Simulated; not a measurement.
# SnTeS monolayer, Janus: phonon inputs changed, part 2 of 2

Aim: a phonon run on SnTeS monolayer, Janus at the usual settings, then tests of other inputs against it.

DFT LDA, scalar-relativistic, plane waves, PAW.

So far, highest frequency on the path or at a solved wavevector (cm⁻¹): step 3 (the dispersion) 300.

## Step 5: Test: a typed displacement of 0.08 Å

The change under test: a typed displacement of 0.08 Å. A short step drowns in force noise and a long one picks up anharmonic terms. Against the base run the input also has finite displacements, to which this key belongs, in place of linear response, in a 2×2×1 supercell.

input.yaml

```yaml
crystal:
  lattice:
    - [3.7894017618, 0.0, 0.0]
    - [-1.8947008809, 3.2817181909, 0.0]
    - [0.0, 0.0, 30.0]
  atoms:
    - { symbol: Sn, position: [0.0, 0.0, 0.3375562753] }
    - { symbol: S, position: [0.3333333333, 0.6666666667, 0.3844852149] }
    - { symbol: Te, position: [0.6666666667, 0.3333333333, 0.2746251765] }
  periodic: [true, true, false]
kpoints:
  mp_grid: { grid: [12, 12, 1] }
hamiltonian:
  xc: lda
scf:
  occupations: { method: methfessel_paxton, width: 0.15 }
output:
  eigenvalues: true
phonons:
  method: fd
  supercell: [2, 2, 1]
  temperatures: { t_max: 1000, t_step: 50 }
  qpath:
    path:
      - [0.0, 0.0, 0.0]
      - [0.5, 0.0, 0.0]
      - [0.33333333, 0.33333333, 0.0]
      - [0.0, 0.0, 0.0]
    npoints: 10
  amplitude: 0.08
```

On the command line:

```console
dft run input.yaml --threads 8 --pin off --max-ram 14336MiB --backend cpu --events-out ev --progress --plain --runs-dir out
```

Numbers of over 12 decimals in the logs are rounded to 6 here.

What it wrote:

```text
Engine: dft, aarch64-unknown-linux-gnu
Pseudopotentials: kind: paw
Pseudopotential: Sn, paw, valence charge 14, recommended cutoff 420 eV (normal), Sn.paw
Pseudopotential: S, paw, valence charge 6, recommended cutoff 420 eV (normal), S.paw
Pseudopotential: Te, paw, valence charge 16, recommended cutoff 420 eV (normal), Te.paw
Functional definition: SPW92
  exchange = slater_x
  correlation = pw_c
Crystal: 12 atoms, lattice volume = 1492.290 Å³
Basis set: ecut = 420 eV, 29225 PW (Γ)
Bands: 88, of which v1, the nominal top of the filled ones, is band 72 counted from 1 (71 counted from 0)
Symmetry: 24 space group operations
k-points: 7 of 36 (time reversal used)
Non-local potential: Sn, projectors of the file, l = 0: 2, l = 1: 2, l = 2: 2, l = 3: 2
Non-local potential: S, projectors of the file, l = 0: 2, l = 1: 2, l = 2: 2
Non-local potential: Te, projectors of the file, l = 0: 2, l = 1: 2, l = 2: 2, l = 3: 2
PAW form: soft (Blöchl's): semilocal exchange-correlation on the pseudo side does not see the compensation charge
PAW frozen core: Sn, regenerated for the run's functional, and the local potential with it (the file was generated under x = pbe(κ = 0.804, μ = 0.219515), c = pbe(β = 0.066725))
PAW frozen core: S, regenerated for the run's functional, and the local potential with it (the file was generated under x = pbe(κ = 0.804, μ = 0.219515), c = pbe(β = 0.066725))
PAW frozen core: Te, regenerated for the run's functional, and the local potential with it (the file was generated under x = pbe(κ = 0.804, μ = 0.219515), c = pbe(β = 0.066725))
PAW one-centre angular grid: Sn, 590 points (default); XC on 64 Gauss nodes
PAW one-centre angular grid: S, 110 points (default); XC on 64 Gauss nodes
PAW one-centre angular grid: Te, 590 points (default); XC on 64 Gauss nodes
Initial density: handed on by an earlier stage of this run
Initial wavefunctions: those handed on with the density
Functional: x = slater, c = lda
SCF iter   1: F=—  HF=-54306.245735 eV  |F-HF|=—  |Δ(HF+E_count)|=         —  Δρ=1.33e-7  dr2=2.41e-10  ethr=6.94e-12  ⟨swp⟩=3.4  Hψ=1545  notcnv=0
preconditioner: auto → LDOS  [metal: Δε(μ)=0.044 eV  Ē_g=8.814 eV  σ=0.150 eV  W_gap=0.24  n_scr=148 (ndim 8)  ℏωp=7.7 eV  f_vac=0.757  D(μ)=6.17/eV (n_scr^D=8)  β→1.0]
SCF iter   2: F=-54306.245735 eV  HF=-54306.245735 eV  |F-HF|=1.24e-10  |Δ(HF+E_count)|=  1.89e-10  S|Δr|=    0.00e0  Δρ=8.37e-8  dr2=1.18e-10  ethr=1.00e-12  ⟨swp⟩=6.1  Hψ=2426  notcnv=0
SCF 1 converged in 2 iterations: F = -54306.245735 eV  dr2 = 1.18e-10
[...]
phonons: the bands overlap, so this run is a metal and interpolates without the dipole-dipole term. If the crystal is really an insulator or semiconductor, its LO-TO splitting is missing
Symmetry: 2 space group operations
k-points: 13 of 36 (time reversal used)
[...]
SCF 2 converged in 10 iterations: F = -54306.221700 eV  dr2 = 7.94e-11
[...]
SCF 3 converged in 9 iterations: F = -54306.221860 eV  dr2 = 7.99e-12
[...]
SCF 4 converged in 10 iterations: F = -54306.231836 eV  dr2 = 2.10e-11
[...]
```

Elapsed: 86 s, on 8 threads of Arm Neoverse V2, shared host; peak memory 5 GiB.

The run was cut off at the time limit after its SCF cycle had converged; no result of it is taken.

The program's message: “Warning: RAYON”

## Step 6: Test: a typed displacement of 0.002 Å

The change under test: a typed displacement of 0.002 Å. A short step drowns in force noise and a long one picks up anharmonic terms. Against the base run the input also has finite displacements, to which this key belongs, in place of linear response, in a 2×2×1 supercell.

input.yaml: that of step 5 with these lines changed.

```diff
@@ -29,2 +29,2 @@
     npoints: 10
-  amplitude: 0.08
+  amplitude: 0.002
```

What it wrote:

```text
Engine: dft, aarch64-unknown-linux-gnu
Pseudopotentials: kind: paw
Pseudopotential: Sn, paw, valence charge 14, recommended cutoff 420 eV (normal), Sn.paw
Pseudopotential: S, paw, valence charge 6, recommended cutoff 420 eV (normal), S.paw
Pseudopotential: Te, paw, valence charge 16, recommended cutoff 420 eV (normal), Te.paw
Functional definition: SPW92
  exchange = slater_x
  correlation = pw_c
Crystal: 12 atoms, lattice volume = 1492.290 Å³
Basis set: ecut = 420 eV, 29225 PW (Γ)
Bands: 88, of which v1, the nominal top of the filled ones, is band 72 counted from 1 (71 counted from 0)
Symmetry: 24 space group operations
k-points: 7 of 36 (time reversal used)
Non-local potential: Sn, projectors of the file, l = 0: 2, l = 1: 2, l = 2: 2, l = 3: 2
Non-local potential: S, projectors of the file, l = 0: 2, l = 1: 2, l = 2: 2
Non-local potential: Te, projectors of the file, l = 0: 2, l = 1: 2, l = 2: 2, l = 3: 2
PAW form: soft (Blöchl's): semilocal exchange-correlation on the pseudo side does not see the compensation charge
PAW frozen core: Sn, regenerated for the run's functional, and the local potential with it (the file was generated under x = pbe(κ = 0.804, μ = 0.219515), c = pbe(β = 0.066725))
PAW frozen core: S, regenerated for the run's functional, and the local potential with it (the file was generated under x = pbe(κ = 0.804, μ = 0.219515), c = pbe(β = 0.066725))
PAW frozen core: Te, regenerated for the run's functional, and the local potential with it (the file was generated under x = pbe(κ = 0.804, μ = 0.219515), c = pbe(β = 0.066725))
PAW one-centre angular grid: Sn, 590 points (default); XC on 64 Gauss nodes
PAW one-centre angular grid: S, 110 points (default); XC on 64 Gauss nodes
PAW one-centre angular grid: Te, 590 points (default); XC on 64 Gauss nodes
Initial density: handed on by an earlier stage of this run
Initial wavefunctions: those handed on with the density
Functional: x = slater, c = lda
SCF iter   1: F=—  HF=-54306.245735 eV  |F-HF|=—  |Δ(HF+E_count)|=         —  Δρ=3.91e-8  dr2=2.11e-11  ethr=1.00e-12  ⟨swp⟩=3.1  Hψ=1541  notcnv=0
preconditioner: auto → LDOS  [metal: Δε(μ)=0.044 eV  Ē_g=8.814 eV  σ=0.150 eV  W_gap=0.24  n_scr=148 (ndim 8)  ℏωp=7.7 eV  f_vac=0.757  D(μ)=6.17/eV (n_scr^D=8)  β→1.0]
SCF iter   2: F=-54306.245735 eV  HF=-54306.245735 eV  |F-HF|=2.47e-10  |Δ(HF+E_count)|=  1.60e-10  S|Δr|=    0.00e0  Δρ=2.46e-8  dr2=1.34e-11  ethr=1.00e-12  ⟨swp⟩=6.4  Hψ=2568  notcnv=0
SCF 1 converged in 2 iterations: F = -54306.245735 eV  dr2 = 1.34e-11
[...]
phonons: the bands overlap, so this run is a metal and interpolates without the dipole-dipole term. If the crystal is really an insulator or semiconductor, its LO-TO splitting is missing
Symmetry: 2 space group operations
k-points: 13 of 36 (time reversal used)
[...]
SCF 2 converged in 9 iterations: F = -54306.245721 eV  dr2 = 1.51e-12
[...]
SCF 3 converged in 3 iterations: F = -54306.245720 eV  dr2 = 3.23e-12
[...]
SCF 4 converged in 9 iterations: F = -54306.245726 eV  dr2 = 3.25e-13
[...]
SCF 5 converged in 4 iterations: F = -54306.245726 eV  dr2 = 7.82e-13
[...]
```

Elapsed: 86 s, on 8 threads; peak memory 5 GiB.

The run was cut off at the time limit after its SCF cycle had converged; no result of it is taken.

The program's message: “Warning: RAYON”

## Step 7: Results

```yaml
highest_optical_mode_at_the_zone_centre_no_lo_to_term_base: 300 cm⁻¹
lowest_optical_zone_centre_mode_base: 86.7 cm⁻¹
```

With finite displacements in a 5×5×3 supercell the run was refused at the start: a supercell that doesn't divide the k mesh. With a typed displacement of 0.08 Å the run was stopped at its time limit after 86 s, which says nothing on the setting. With a typed displacement of 0.002 Å the run was stopped at its time limit after 86 s, which says nothing on the setting. With no gap, or one that is small against the smearing, the frequencies hang on the k mesh and the smearing, most of all near Kohn anomalies. In a sheet or slab the interpolated bending branch near Γ is rough, since the rotational sum rule isn't imposed. Spin-orbit coupling is left out, which can matter for the heavy elements here. The starting cell was built on a prototype and not taken from a measurement. These are harmonic frequencies at zero temperature: anharmonic shifts, linewidths and thermal expansion are left out.

[Logs are printed without paths, hosts, clocks, repeated set-up lines and the standing remarks that a program may print on its own settings, such as how far it seeks lower states.]

[Hosts, paths, dates, database ids (printed as entryN), source tags and the programs' standing remarks are cut or masked in the printed files.]
